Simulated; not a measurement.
# W(100) with 4 layers of random W-Nb, 2x2: scattering by chemical disorder

Wanted: resistance against the alloy's length, first W(100) with 4 layers of random W-Nb, 2x2.

Method: plane-wave DFT, PBE, PAW files; ballistic transport by layer matching (Landauer), zero bias; PAW set soft_1.

Report form: the programs' logs are mostly left out.

## Step 1: Set-up

The cell holds 56 atoms: 48 W and 8 Nb. Its edges and angles: a = 6.330 Å, b = 6.330 Å, c = 22.154 Å, α = 90.0°, β = 90.0°, γ = 90.0°. It derives from W. Regions: lead, 40 atoms (40 W); scattering region, 16 atoms (8 Nb and 8 W). The structure is stacked along c, and the current runs across the ab planes.

## Step 2: With 4 alloy layers

In 4 layers a share of 0.5 of the sites is given to Nb at random. The layers about the cell's end stay perfect and serve as the lead. Disorder leaves little or no symmetry, which makes such runs dear. Energies from -0.05 to 0.05 eV in steps of 0.05 eV are too few for the program's thermal sum, so it prints no conductance; for a metal the transmission near the Fermi level serves, at a fraction of the cost.

File input.yaml:

```yaml
crystal:
  lattice:
    - [6.3296, 0.0, 0.0]
    - [0.0, 6.3296, 0.0]
    - [0.0, 0.0, 22.1536]
  atoms:
    - { symbol: W, position: [0.0, 0.0, 0.0357142857] }
    - { symbol: W, position: [0.0, 0.5, 0.0357142857] }
    - { symbol: W, position: [0.5, 0.0, 0.0357142857] }
    - { symbol: W, position: [0.5, 0.5, 0.0357142857] }
    - { symbol: W, position: [0.25, 0.25, 0.1071428571] }
    - { symbol: W, position: [0.25, 0.75, 0.1071428571] }
    - { symbol: W, position: [0.75, 0.25, 0.1071428571] }
    - { symbol: W, position: [0.75, 0.75, 0.1071428571] }
[... 44 atom lines left out ...]
    - { symbol: W, position: [0.25, 0.25, 0.9642857143] }
    - { symbol: W, position: [0.25, 0.75, 0.9642857143] }
    - { symbol: W, position: [0.75, 0.25, 0.9642857143] }
    - { symbol: W, position: [0.75, 0.75, 0.9642857143] }
kpoints:
  mp_grid: { grid: [4, 4, 1] }
hamiltonian:
  xc: pbe
  pseudopotentials: { kind: paw, paw: { folder: soft_1 } }
scf:
  occupations: { method: fermi_dirac, width: 0.1 }
output:
  transmission: { leads: [[0, 4]], kmesh: [8, 8], e_range: [-0.05, 0.05], de: 0.05 }
  write_potential: true
  write_density: true
  volumetric_format: npy
```

On the command line:

```
dft run input.yaml --threads 4 --pin off --max-ram 15360MiB --backend cpu --events-out ev --progress --plain --runs-dir out
```

Elapsed: 10 min, on 4 threads of Arm Neoverse V1, shared host; peak memory 7.5 GiB; 36 min of CPU time.

Numbers from this step:

- free energy: -534943.5736 eV
- energy at zero smearing: -534943.2260 eV
- Fermi energy: 22.11 eV
- cell area: 40.06 Å²
- transmission per spin nearest the Fermi level: 3.357
- open channels per spin nearest the Fermi level: 5.531
- step of the lead's potential: 17 meV

Per spin. The transmission, zone mean by energy, zero at the Fermi level:

```tsv
energy (eV)	transmission, zone mean
-0.0500	3.37
0.0000	3.36
0.0500	3.26
```

Per spin. Table of open channels, zone mean, lead by energy, zero at the Fermi level:

```tsv
energy (eV)	open channels, zone mean, lead
-0.0500	5.03
0.0000	5.53
0.0500	5.78
```

Transmission over k1 and k2. At 0.0000 eV from the Fermi level.

Values, 8 rows by 8 columns:
```
 0.0  1.0  1.6  2.7  3.9  2.7  1.6  1.0
 2.0  1.6  1.4  3.6  4.9  3.6  1.4  1.6
 2.5  2.7  3.6  7.9 10.0  7.9  3.6  2.7
 3.3  3.9  4.9 10.0 10.3 10.0  4.9  3.9
 2.5  2.7  3.6  7.9 10.0  7.9  3.6  2.7
 2.0  1.6  1.4  3.6  4.9  3.6  1.4  1.6
 0.0  1.0  1.6  2.7  3.9  2.7  1.6  1.0
 0.0  0.0  2.0  2.5  3.3  2.5  2.0  0.0
```
Columns: k1 (b1) from -0.5 to 0.375; rows upwards: k2 (b2) from -0.5 to 0.375.

Open channels over k1 and k2. At 0.0000 eV from the Fermi level.

Values, 8 rows by 8 columns:
```
 0.0  1.0  3.0  4.0  7.0  4.0  3.0  1.0
 2.0  3.0  2.0  7.0 10.0  7.0  2.0  3.0
 4.0  4.0  7.0 13.0 14.0 13.0  7.0  4.0
 8.0  7.0 10.0 14.0 14.0 14.0 10.0  7.0
 4.0  4.0  7.0 13.0 14.0 13.0  7.0  4.0
 2.0  3.0  2.0  7.0 10.0  7.0  2.0  3.0
 0.0  1.0  3.0  4.0  7.0  4.0  3.0  1.0
 0.0  0.0  2.0  4.0  8.0  4.0  2.0  0.0
```
Columns: k1 (b1) from -0.5 to 0.375; rows upwards: k2 (b2) from -0.5 to 0.375.

Over the solved energies the transmission per spin lies between 3.26 and 3.37, out of 5.45 channels of the lead on average (up to 5.78).

## Step 3: With 8 alloy layers

In 8 layers a share of 0.5 of the sites is given to Nb at random. A fresh draw is used; the growth of the resistance with length is what counts.

System of this step: W(100) with 8 layers of random W-Nb, 2x2. The cell holds 72 atoms: 56 W and 16 Nb. Cell: a = 6.330 Å, b = 6.330 Å, c = 28.483 Å, α = 90.0°, β = 90.0°, γ = 90.0°. It derives from W. Regions: lead, 40 atoms (40 W); scattering region, 32 atoms (16 W and 16 Nb). The structure is stacked along c, and the current runs across the ab planes.

File input.yaml:

```yaml
crystal:
  lattice:
    - [6.3296, 0.0, 0.0]
    - [0.0, 6.3296, 0.0]
    - [0.0, 0.0, 28.4832]
  atoms:
    - { symbol: W, position: [0.0, 0.0, 0.0277777778] }
    - { symbol: W, position: [0.0, 0.5, 0.0277777778] }
    - { symbol: W, position: [0.5, 0.0, 0.0277777778] }
    - { symbol: W, position: [0.5, 0.5, 0.0277777778] }
    - { symbol: W, position: [0.25, 0.25, 0.0833333333] }
    - { symbol: W, position: [0.25, 0.75, 0.0833333333] }
    - { symbol: W, position: [0.75, 0.25, 0.0833333333] }
    - { symbol: W, position: [0.75, 0.75, 0.0833333333] }
[... 60 atom lines left out ...]
    - { symbol: W, position: [0.25, 0.25, 0.9722222222] }
    - { symbol: W, position: [0.25, 0.75, 0.9722222222] }
    - { symbol: W, position: [0.75, 0.25, 0.9722222222] }
    - { symbol: W, position: [0.75, 0.75, 0.9722222222] }
kpoints:
  mp_grid: { grid: [4, 4, 1] }
hamiltonian:
  xc: pbe
  pseudopotentials: { kind: paw, paw: { folder: soft_1 } }
scf:
  occupations: { method: fermi_dirac, width: 0.1 }
output:
  transmission: { leads: [[0, 4]], kmesh: [8, 8], e_range: [-0.05, 0.05], de: 0.05 }
  write_potential: true
  write_density: true
  volumetric_format: npy
```

The job ended after 24 min (4 threads; peak memory 8.1 GiB; 83 min of CPU time).

Numbers from this step:

```yaml
free_energy: -654448.8067 eV
energy_at_zero_smearing: -654448.1991 eV
fermi_energy: 21.94 eV
transmission_per_spin_nearest_the_fermi_level: 2.701
open_channels_per_spin_nearest_the_fermi_level: 5.656
step_of_the_lead_s_potential: 10.5 meV
```

Per spin. Table of transmission, zone mean by energy, zero at the Fermi level:

```tsv
energy (eV)	transmission, zone mean
-0.0500	2.80
0.0000	2.70
0.0500	2.59
```

Over the solved energies the transmission per spin lies between 2.59 and 2.80, out of 5.49 channels of the lead on average (up to 5.78).

## Step 4: With 12 alloy layers

In 12 layers a share of 0.5 of the sites is given to Nb at random. A fresh draw is used; the growth of the resistance with length is what counts.

System of this step: W(100) with 12 layers of random W-Nb, 2x2. The cell holds 88 atoms: 64 W and 24 Nb. Its edges and angles: a = 6.330 Å, b = 6.330 Å, c = 34.813 Å, α = 90.0°, β = 90.0°, γ = 90.0°. It derives from W. Regions: lead, 40 atoms (40 W); scattering region, 48 atoms (24 Nb and 24 W). The structure is stacked along c, and the current runs across the ab planes.

File input.yaml:

```yaml
crystal:
  lattice:
    - [6.3296, 0.0, 0.0]
    - [0.0, 6.3296, 0.0]
    - [0.0, 0.0, 34.8128]
  atoms:
    - { symbol: W, position: [0.0, 0.0, 0.0227272727] }
    - { symbol: W, position: [0.0, 0.5, 0.0227272727] }
    - { symbol: W, position: [0.5, 0.0, 0.0227272727] }
    - { symbol: W, position: [0.5, 0.5, 0.0227272727] }
    - { symbol: W, position: [0.25, 0.25, 0.0681818182] }
    - { symbol: W, position: [0.25, 0.75, 0.0681818182] }
    - { symbol: W, position: [0.75, 0.25, 0.0681818182] }
    - { symbol: W, position: [0.75, 0.75, 0.0681818182] }
[... 76 atom lines left out ...]
    - { symbol: W, position: [0.25, 0.25, 0.9772727273] }
    - { symbol: W, position: [0.25, 0.75, 0.9772727273] }
    - { symbol: W, position: [0.75, 0.25, 0.9772727273] }
    - { symbol: W, position: [0.75, 0.75, 0.9772727273] }
kpoints:
  mp_grid: { grid: [4, 4, 1] }
hamiltonian:
  xc: pbe
  pseudopotentials: { kind: paw, paw: { folder: soft_1 } }
scf:
  occupations: { method: fermi_dirac, width: 0.1 }
output:
  transmission: { leads: [[0, 4]], kmesh: [8, 8], e_range: [-0.05, 0.05], de: 0.05 }
  write_potential: true
  write_density: true
  volumetric_format: npy
```

Elapsed: 32 min, on 4 threads; peak memory 8.2 GiB; 2 h of CPU time.

This step gave:

```yaml
free_energy: -773954.9387 eV
energy_at_zero_smearing: -773954.3009 eV
fermi_energy: 21.82 eV
transmission_per_spin_nearest_the_fermi_level: 2.392
step_of_the_lead_s_potential: 9.2 meV
```

Per spin. Transmission, zone mean against energy, zero at the Fermi level:

```tsv
energy (eV)	transmission, zone mean
-0.0500	2.47
0.0000	2.39
0.0500	2.32
```

Over the solved energies the transmission per spin lies between 2.32 and 2.47, out of 5.45 channels of the lead on average (up to 5.66).

## Step 5: The fit

This step: plane-wave DFT, PBE, PAW files; ballistic transport by layer matching (Landauer), zero bias; residual resistivity from the slope of the area resistance, atoms on the host's lattice; PAW set soft_1.

This step gave:

```
resistivity           : 47.90 µΩ cm
intercept             : 0.3237 fΩ m²
scatter about the fit : 0.03198 fΩ m²
```

Resistance, by row:

```tsv
run	length (Å)	T	channels N	RA (fΩ m²)
n4	6.33	3.329	5.448	0.6043
n8	12.66	2.697	5.49	0.9754
n12	18.99	2.394	5.448	1.211
```

Area resistance against length of the alloy:

```tsv
length of the alloy (Å)	area resistance (fΩ m²)
6.33	0.604
12.66	0.975
18.99	1.21
```

The area resistance goes from 0.60 to 1.2 fΩ m² between 6.3 and 19.0 Å, a slope of 48 µΩ cm.

By hand from the end points: (1.211 − 0.6043) fΩ m² / (18.99 − 6.33) Å = 48 µΩ cm, since 1 fΩ m² per Å is 1000 µΩ cm.

## Step 6: Results

| Quantity | Value |
| --- | --- |
| resistivity from the slope | 47.9 µΩ cm |
| area resistance over 6.33 Å | 0.604 fΩ m² |
| area resistance over 12.7 Å | 0.975 fΩ m² |
| area resistance over 19.0 Å | 1.21 fΩ m² |

In words: The slope gives 48 µΩ cm. The points scatter by 0.032 fΩ m² about the line, with one random draw a length in a 2x2 cell, so the slope is a rough value. Read with a model of isotropic scattering on a spherical Fermi surface and the lead's 1.1×10¹⁵ S/m², this slope means a mean free path near 15 Å (a rough figure, since the alloy's own channel count differs); over these lengths the model's slope is within 3 % of its bulk resistivity. The atoms sit on the host's lattice, so scattering by size misfit is left out. Spin-orbit coupling is left out, which matters for W.

[Logs are printed without paths, hosts, clocks, repeated set-up lines and the standing remarks that a program may print on its own settings, such as how far it seeks lower states.]

[Hosts, paths, dates, database ids (printed as entryN), source tags and the programs' standing remarks are cut or masked in the printed files.]
